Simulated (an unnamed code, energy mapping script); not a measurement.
**CrI2 in a distorted CdI2 structure: energy mapping under PBE+U with a computed U**

How strongly do the moments of CrI2 in a distorted CdI2 structure couple under PBE+U with a computed U? The plan is to run several orders and fit a Heisenberg model.

Method: PBE with U on Cr d by linear response, ortho-atomic projectors; plane waves, U on orthogonalised atomic orbitals unless named otherwise, collinear spin, no spin–orbit coupling, in the unnamed code.

Most raw output is cut from this account.

## (1) The structure

The structure is monoclinic, space group C2/m (No. 12). The conventional cell has a = 6.941 Å, b = 4.232 Å, c = 6.653 Å, α = 90.00°, β = 92.10°, γ = 90.00°. Nearest to Cr lie 6 I at 2.75 to 2.96 Å. Nearest to I lie 3 Cr at 2.75 to 2.96 Å. CdI2 prototype, lattice guessed from radii. Farther neighbours and most contacts between anions are not listed.

This cell was built for the study (CdI2 prototype, lattice guessed from radii), not taken from an experiment; the compound need not form in this structure.

The cell was relaxed beforehand in the unnamed code under PBE with U = 3.5 eV on Cr d, ortho-atomic projectors, D3(BJ) dispersion, from parallel moments.

With a computed U no number in the result is fitted to experiment, though U carries the errors of its own one-shot run.

## (2) U by linear response

A small shift of the shell's potential moves charge, once with all else frozen (χ₀) and once with the crystal screening it (χ); U is the difference of their inverses, taken as matrices. The response is summed over a mesh of wavevectors, so that a shifted site feels less of its own images.

File input.yaml:

```yaml
crystal:
  lattice:
    - [4.063221148, -0.09765391, 0.063768414]
    - [-0.16924028, 7.233067178, 0.063768414]
    - [-1.841772394, -3.506958, 6.587776122]
  atoms:
    - { symbol: Cr, position: [0.0, 0.0, 0.0], spin: 3.0 }
    - { symbol: Cr, position: [0.5, 0.5, 0.0], spin: -3.0 }
    - { symbol: I, position: [0.133554088, 0.460293429, 0.247326199] }
    - { symbol: I, position: [0.633554088, 0.960293429, 0.247326199] }
    - { symbol: I, position: [0.866445912, 0.539706571, 0.752673801] }
    - { symbol: I, position: [0.366445912, 0.039706571, 0.752673801] }
magnetization:
  spin_polarized: true
kpoints:
  mp_grid: { grid: [8, 4, 4] }
hamiltonian:
  xc: pbe
  hubbard:
    sites: [{ species: Cr, l: d, u_eff: linear-response }]
    projectors: ortho-atomic
    lr: { qmesh: [2, 1, 1], qmesh_shift: [0.5, 0.5, 0.5] }
scf:
  occupations: { method: fermi_dirac, width: 0.05 }
output:
  eigenvalues: true
```

Command:

```console
dft run input.yaml --threads 4 --pin off --max-ram 8192MiB --backend cpu --events-out ev --progress --plain --runs-dir out
```

Elapsed: 8.3 min, on 4 threads of Arm Neoverse V1, shared host; peak memory 5.1 GiB.

Site by site:

```csv
site,electrons,χ₀ (1/eV),χ (1/eV),U (eV)
Cr1,4.832,-1.369,-0.1740,5.02
Cr2,4.832,-1.369,-0.1740,5.02
```

For Cr1 the on-site elements alone give 1/χ₀ − 1/χ = 5.02 eV, the inverses of the full matrices 5.02 eV, and the program reports 5.02 eV. The state, moments and gap printed next belong to the closing SCF at this U.

The mean over each element's sites is typed into the runs below, where the first set of runs used U = 3.5 eV on Cr d, ortho-atomic projectors.

## (3) A run to fix the orbital filling

A corrected shell can settle in several orbital fillings. One parallel run, with an occupation width a fifth wider than the orders use, therefore is to supply the occupation matrices. All orders start from them.

File input.yaml:

```yaml
crystal:
  lattice:
    - [4.063221148, -0.09765391, 0.063768414]
    - [-2.116230714, 3.665360544, 0.0]
    - [0.10521804, 0.060748634, 6.651544536]
  atoms:
    - { symbol: Cr, position: [0.0, 0.0, 0.0], spin: 3.0 }
    - { symbol: I, position: [0.346521318, 0.673260659, 0.247326199] }
    - { symbol: I, position: [0.653478682, 0.326739341, 0.752673801] }
magnetization:
  spin_polarized: true
kpoints:
  mp_grid: { grid: [7, 7, 4] }
hamiltonian:
  xc: pbe
  hubbard:
    sites: [{ species: Cr, l: d, u_eff: 5.02 }]
    projectors: ortho-atomic
scf:
  occupations: { method: fermi_dirac, width: 0.06 }
output:
  eigenvalues: true
```

The job ended after 39 s (4 threads; peak memory 1.5 GiB).

Numbers from this step:

| Quantity | Value |
| --- | --- |
| final state | ferromagnetic |
| electrons in the corrected shells | 4.683 e |
| largest moment | 3.825 μB |

## (4) Run 1 (parallel; cell A, 6 atoms)

The parallel order is the zero of energy for this cell and mesh.

File input.yaml:

```yaml
crystal:
  lattice:
    - [4.063221148, -0.09765391, 0.063768414]
    - [-0.16924028, 7.233067178, 0.063768414]
    - [-1.841772394, -3.506958, 6.587776122]
  atoms:
    - { symbol: Cr, position: [0.0, 0.0, 0.0], spin: 3.0 }
    - { symbol: Cr, position: [0.5, 0.5, 0.0], spin: 3.0 }
    - { symbol: I, position: [0.133554088, 0.460293429, 0.247326199] }
    - { symbol: I, position: [0.633554088, 0.960293429, 0.247326199] }
    - { symbol: I, position: [0.866445912, 0.539706571, 0.752673801] }
    - { symbol: I, position: [0.366445912, 0.039706571, 0.752673801] }
magnetization:
  spin_polarized: true
kpoints:
  mp_grid: { grid: [7, 4, 4] }
hamiltonian:
  xc: pbe
  hubbard:
    sites:
      - { species: Cr, l: d, u_eff: 5.02 }
      - { site: 0, l: d, u_eff: 5.02, starting_ns: [{ spin: up, occupation_matrix: cr1_major }, { spin: down, occupation_matrix: cr1_minor }] }
      - { site: 1, l: d, u_eff: 5.02, starting_ns: [{ spin: up, occupation_matrix: cr1_major }, { spin: down, occupation_matrix: cr1_minor }] }
    projectors: ortho-atomic
    occupation_matrices:
      cr1_major:
        matrix:
          - [0.995, -0.007, -0.004, -0.003, -0.005]
          - [-0.007, 0.71, -0.163, -0.11, -0.193]
          - [-0.004, -0.163, 0.899, -0.066, -0.11]
          - [-0.003, -0.11, -0.066, 0.951, -0.075]
          - [-0.005, -0.193, -0.11, -0.075, 0.865]
      cr1_minor:
        matrix:
          - [0.022, 0.003, 0.002, -0.001, -0.002]
          - [0.003, 0.081, 0.015, 0.011, 0.042]
          - [0.002, 0.015, 0.064, 0.029, 0.011]
          - [-0.001, 0.011, 0.029, 0.045, 0.005]
          - [-0.002, 0.042, 0.011, 0.005, 0.051]
scf:
  occupations: { method: fermi_dirac, width: 0.05 }
output:
  eigenvalues: true
```

Wall time 35 s (4 threads); peak memory 1.4 GiB.

Spin moment in the sphere by atom:

```csv
atom,spin moment in the sphere (μB)
Cr1,3.82
Cr2,3.82
I3,-0.09
I4,-0.09
I5,-0.09
I6,-0.09
```

The run ends ferromagnetic.

## (5) Compensated +− start in cell A (6 atoms)

This order reverses 2 of the 4 neighbours at 4.07 Å, 2 of the 2 neighbours at 4.23 Å and 2 of the 2 neighbours at 6.65 Å, counted for an average magnetic atom.

input.yaml: that of step 4 with these lines changed.

```diff
@@ -7,3 +7,3 @@
     - { symbol: Cr, position: [0.0, 0.0, 0.0], spin: 3.0 }
-    - { symbol: Cr, position: [0.5, 0.5, 0.0], spin: 3.0 }
+    - { symbol: Cr, position: [0.5, 0.5, 0.0], spin: -3.0 }
     - { symbol: I, position: [0.133554088, 0.460293429, 0.247326199] }
@@ -22,3 +22,3 @@
       - { site: 0, l: d, u_eff: 5.02, starting_ns: [{ spin: up, occupation_matrix: cr1_major }, { spin: down, occupation_matrix: cr1_minor }] }
-      - { site: 1, l: d, u_eff: 5.02, starting_ns: [{ spin: up, occupation_matrix: cr1_major }, { spin: down, occupation_matrix: cr1_minor }] }
+      - { site: 1, l: d, u_eff: 5.02, starting_ns: [{ spin: up, occupation_matrix: cr1_minor }, { spin: down, occupation_matrix: cr1_major }] }
     projectors: ortho-atomic
```

Wall time 17 s (4 threads); peak memory 1.4 GiB.

Spin moment in the sphere by atom:

```csv
atom,spin moment in the sphere (μB)
Cr1,3.80
Cr2,-3.80
I3,0.06
I4,-0.06
I5,0.06
I6,-0.06
```

The run ends antiferromagnetic, 16.49 meV a magnetic atom above the parallel order of its cell.

## (6) Parallel start in cell B (6 atoms)

A new cell needs its own zero of energy.

This run holds the same structure in another cell (a 4.065 → 4.232 Å, b 7.235 → 6.941 Å, α 116.3 → 114.8°, β 102.4 → 106.0°, γ 92.7 → 90.0°).

File input.yaml:

```yaml
crystal:
  lattice:
    - [2.116230714, -3.665360544, 0.0]
    - [6.010211582, 3.470052724, 0.127536828]
    - [-3.958003108, 0.158402544, 6.587776122]
  atoms:
    - { symbol: Cr, position: [0.0, 0.0, 0.0], spin: 3.0 }
    - { symbol: Cr, position: [0.5, 0.5, 0.0], spin: 3.0 }
    - { symbol: I, position: [0.6236631, 0.296923758, 0.247326199] }
    - { symbol: I, position: [0.1236631, 0.796923758, 0.247326199] }
    - { symbol: I, position: [0.3763369, 0.703076242, 0.752673801] }
    - { symbol: I, position: [0.8763369, 0.203076242, 0.752673801] }
magnetization:
  spin_polarized: true
kpoints:
  mp_grid: { grid: [6, 4, 6] }
hamiltonian:
  xc: pbe
  hubbard:
    sites:
      - { species: Cr, l: d, u_eff: 5.02 }
      - { site: 0, l: d, u_eff: 5.02, starting_ns: [{ spin: up, occupation_matrix: cr1_major }, { spin: down, occupation_matrix: cr1_minor }] }
      - { site: 1, l: d, u_eff: 5.02, starting_ns: [{ spin: up, occupation_matrix: cr1_major }, { spin: down, occupation_matrix: cr1_minor }] }
    projectors: ortho-atomic
    occupation_matrices:
      cr1_major:
        matrix:
          - [0.995, -0.007, -0.004, -0.003, -0.005]
          - [-0.007, 0.71, -0.163, -0.11, -0.193]
          - [-0.004, -0.163, 0.899, -0.066, -0.11]
          - [-0.003, -0.11, -0.066, 0.951, -0.075]
          - [-0.005, -0.193, -0.11, -0.075, 0.865]
      cr1_minor:
        matrix:
          - [0.022, 0.003, 0.002, -0.001, -0.002]
          - [0.003, 0.081, 0.015, 0.011, 0.042]
          - [0.002, 0.015, 0.064, 0.029, 0.011]
          - [-0.001, 0.011, 0.029, 0.045, 0.005]
          - [-0.002, 0.042, 0.011, 0.005, 0.051]
scf:
  occupations: { method: fermi_dirac, width: 0.05 }
output:
  eigenvalues: true
```

The job ended after 46 s (4 threads; peak memory 1.7 GiB; 2.9 min of CPU time).

The run ends ferromagnetic. For each magnetic atom its energy differs from the parallel run of the first cell by 0.61 meV, an error that one common reference would have brought in.

## (7) Compensated +− start in cell B (6 atoms)

This order reverses 4 of the 4 neighbours at 4.07 Å, 0 of the 2 neighbours at 4.23 Å and 2 of the 2 neighbours at 6.65 Å, counted for an average magnetic atom.

input.yaml: that of step 6 with these lines changed.

```diff
@@ -7,3 +7,3 @@
     - { symbol: Cr, position: [0.0, 0.0, 0.0], spin: 3.0 }
-    - { symbol: Cr, position: [0.5, 0.5, 0.0], spin: 3.0 }
+    - { symbol: Cr, position: [0.5, 0.5, 0.0], spin: -3.0 }
     - { symbol: I, position: [0.6236631, 0.296923758, 0.247326199] }
@@ -22,3 +22,3 @@
       - { site: 0, l: d, u_eff: 5.02, starting_ns: [{ spin: up, occupation_matrix: cr1_major }, { spin: down, occupation_matrix: cr1_minor }] }
-      - { site: 1, l: d, u_eff: 5.02, starting_ns: [{ spin: up, occupation_matrix: cr1_major }, { spin: down, occupation_matrix: cr1_minor }] }
+      - { site: 1, l: d, u_eff: 5.02, starting_ns: [{ spin: up, occupation_matrix: cr1_minor }, { spin: down, occupation_matrix: cr1_major }] }
     projectors: ortho-atomic
```

It took 22 s on 4 threads; peak memory 1.6 GiB.

The run ends antiferromagnetic, 0.65 meV a magnetic atom above the parallel order of its cell.

## (8) Order 5: parallel, cell C of 6 atoms

This run holds the same structure in another cell (a 4.232 → 4.065 Å, b 6.941 → 4.065 Å, c 7.687 → 13.305 Å, α 114.8 → 88.2°, β 106.0 → 88.2°, γ 90.0 → 62.7°).

File input.yaml:

```yaml
crystal:
  lattice:
    - [4.063221148, -0.09765391, 0.063768414]
    - [1.946990434, 3.567706634, 0.063768414]
    - [0.21043608, 0.121497268, 13.303089072]
  atoms:
    - { symbol: Cr, position: [0.0, 0.0, 0.0], spin: 3.0 }
    - { symbol: Cr, position: [0.0, 0.0, 0.5], spin: 3.0 }
    - { symbol: I, position: [0.673260659, 0.673260659, 0.1236631] }
    - { symbol: I, position: [0.673260659, 0.673260659, 0.6236631] }
    - { symbol: I, position: [0.326739341, 0.326739341, 0.3763369] }
    - { symbol: I, position: [0.326739341, 0.326739341, 0.8763369] }
magnetization:
  spin_polarized: true
kpoints:
  mp_grid: { grid: [7, 7, 2] }
hamiltonian:
  xc: pbe
  hubbard:
    sites:
      - { species: Cr, l: d, u_eff: 5.02 }
      - { site: 0, l: d, u_eff: 5.02, starting_ns: [{ spin: up, occupation_matrix: cr1_major }, { spin: down, occupation_matrix: cr1_minor }] }
      - { site: 1, l: d, u_eff: 5.02, starting_ns: [{ spin: up, occupation_matrix: cr1_major }, { spin: down, occupation_matrix: cr1_minor }] }
    projectors: ortho-atomic
    occupation_matrices:
      cr1_major:
        matrix:
          - [0.995, -0.007, -0.004, -0.003, -0.005]
          - [-0.007, 0.71, -0.163, -0.11, -0.193]
          - [-0.004, -0.163, 0.899, -0.066, -0.11]
          - [-0.003, -0.11, -0.066, 0.951, -0.075]
          - [-0.005, -0.193, -0.11, -0.075, 0.865]
      cr1_minor:
        matrix:
          - [0.022, 0.003, 0.002, -0.001, -0.002]
          - [0.003, 0.081, 0.015, 0.011, 0.042]
          - [0.002, 0.015, 0.064, 0.029, 0.011]
          - [-0.001, 0.011, 0.029, 0.045, 0.005]
          - [-0.002, 0.042, 0.011, 0.005, 0.051]
scf:
  occupations: { method: fermi_dirac, width: 0.05 }
output:
  eigenvalues: true
```

Elapsed: 25 s, on 4 threads; peak memory 1.3 GiB.

The run ends ferromagnetic. For each magnetic atom its energy differs from the parallel run of the first cell by 0.29 meV, an error that one common reference would have brought in.

## (9) Run 6 (compensated +−; cell C, 6 atoms)

This order reverses 0 of the 4 neighbours at 4.07 Å, 0 of the 2 neighbours at 4.23 Å and 2 of the 2 neighbours at 6.65 Å, counted for an average magnetic atom.

input.yaml: that of step 8 with these lines changed.

```diff
@@ -7,3 +7,3 @@
     - { symbol: Cr, position: [0.0, 0.0, 0.0], spin: 3.0 }
-    - { symbol: Cr, position: [0.0, 0.0, 0.5], spin: 3.0 }
+    - { symbol: Cr, position: [0.0, 0.0, 0.5], spin: -3.0 }
     - { symbol: I, position: [0.673260659, 0.673260659, 0.1236631] }
@@ -22,3 +22,3 @@
       - { site: 0, l: d, u_eff: 5.02, starting_ns: [{ spin: up, occupation_matrix: cr1_major }, { spin: down, occupation_matrix: cr1_minor }] }
-      - { site: 1, l: d, u_eff: 5.02, starting_ns: [{ spin: up, occupation_matrix: cr1_major }, { spin: down, occupation_matrix: cr1_minor }] }
+      - { site: 1, l: d, u_eff: 5.02, starting_ns: [{ spin: up, occupation_matrix: cr1_minor }, { spin: down, occupation_matrix: cr1_major }] }
     projectors: ortho-atomic
```

Wall time 12 s (4 threads); peak memory 1.2 GiB; 48 s of CPU time.

The run ends antiferromagnetic, 1.40 meV a magnetic atom above the parallel order of its cell.

## (10) Parallel start in cell D (6 atoms)

This run holds the same structure in another cell (a 4.065 → 4.232 Å, b 4.065 → 6.653 Å, c 13.305 → 6.941 Å, α 88.2 → 92.1°, β 88.2 → 90.0°, γ 62.7 → 90.0°).

File input.yaml:

```yaml
crystal:
  lattice:
    - [2.116230714, -3.665360544, 0.0]
    - [0.10521804, 0.060748634, 6.651544536]
    - [-6.010211582, -3.470052724, -0.127536828]
  atoms:
    - { symbol: Cr, position: [0.5, 0.0, 0.5], spin: 3.0 }
    - { symbol: Cr, position: [0.0, 0.0, 0.0], spin: 3.0 }
    - { symbol: I, position: [0.0, 0.247326199, 0.326739341] }
    - { symbol: I, position: [0.5, 0.247326199, 0.826739341] }
    - { symbol: I, position: [0.5, 0.752673801, 0.173260659] }
    - { symbol: I, position: [0.0, 0.752673801, 0.673260659] }
magnetization:
  spin_polarized: true
kpoints:
  mp_grid: { grid: [6, 4, 4] }
hamiltonian:
  xc: pbe
  hubbard:
    sites:
      - { species: Cr, l: d, u_eff: 5.02 }
      - { site: 0, l: d, u_eff: 5.02, starting_ns: [{ spin: up, occupation_matrix: cr1_major }, { spin: down, occupation_matrix: cr1_minor }] }
      - { site: 1, l: d, u_eff: 5.02, starting_ns: [{ spin: up, occupation_matrix: cr1_major }, { spin: down, occupation_matrix: cr1_minor }] }
    projectors: ortho-atomic
    occupation_matrices:
      cr1_major:
        matrix:
          - [0.995, -0.007, -0.004, -0.003, -0.005]
          - [-0.007, 0.71, -0.163, -0.11, -0.193]
          - [-0.004, -0.163, 0.899, -0.066, -0.11]
          - [-0.003, -0.11, -0.066, 0.951, -0.075]
          - [-0.005, -0.193, -0.11, -0.075, 0.865]
      cr1_minor:
        matrix:
          - [0.022, 0.003, 0.002, -0.001, -0.002]
          - [0.003, 0.081, 0.015, 0.011, 0.042]
          - [0.002, 0.015, 0.064, 0.029, 0.011]
          - [-0.001, 0.011, 0.029, 0.045, 0.005]
          - [-0.002, 0.042, 0.011, 0.005, 0.051]
scf:
  occupations: { method: fermi_dirac, width: 0.05 }
output:
  eigenvalues: true
```

It took 33 s on 4 threads; peak memory 1.3 GiB; 2.1 min of CPU time.

The run ends ferromagnetic. For each magnetic atom its energy differs from the parallel run of the first cell by 0.64 meV, an error that one common reference would have brought in.

## (11) Run 8 (compensated +−; cell D, 6 atoms)

This order reverses 4 of the 4 neighbours at 4.07 Å, 0 of the 2 neighbours at 4.23 Å and 0 of the 2 neighbours at 6.65 Å, counted for an average magnetic atom.

input.yaml: that of step 10 with these lines changed.

```diff
@@ -7,3 +7,3 @@
     - { symbol: Cr, position: [0.5, 0.0, 0.5], spin: 3.0 }
-    - { symbol: Cr, position: [0.0, 0.0, 0.0], spin: 3.0 }
+    - { symbol: Cr, position: [0.0, 0.0, 0.0], spin: -3.0 }
     - { symbol: I, position: [0.0, 0.247326199, 0.326739341] }
@@ -22,3 +22,3 @@
       - { site: 0, l: d, u_eff: 5.02, starting_ns: [{ spin: up, occupation_matrix: cr1_major }, { spin: down, occupation_matrix: cr1_minor }] }
-      - { site: 1, l: d, u_eff: 5.02, starting_ns: [{ spin: up, occupation_matrix: cr1_major }, { spin: down, occupation_matrix: cr1_minor }] }
+      - { site: 1, l: d, u_eff: 5.02, starting_ns: [{ spin: up, occupation_matrix: cr1_minor }, { spin: down, occupation_matrix: cr1_major }] }
     projectors: ortho-atomic
```

It took 16 s on 4 threads; peak memory 1.3 GiB; 62 s of CPU time.

The run ends antiferromagnetic, 3.90 meV a magnetic atom above the parallel order of its cell.

(Continued in part 2 of 2.)

[Logs and program files are shortened in this print: banners, set-up blocks, solver, clock and traceback lines can be left out without a mark of their own.]

[Logs are printed without paths, hosts, clocks, repeated set-up lines and the standing remarks that a program may print on its own settings, such as how far it seeks lower states.]

[Hosts, paths, dates, database ids (printed as entryN), source tags and the programs' standing remarks are cut or masked in the printed files.]

[Where a cell is said to come from a database of computed structures, the database is the Materials Project.]
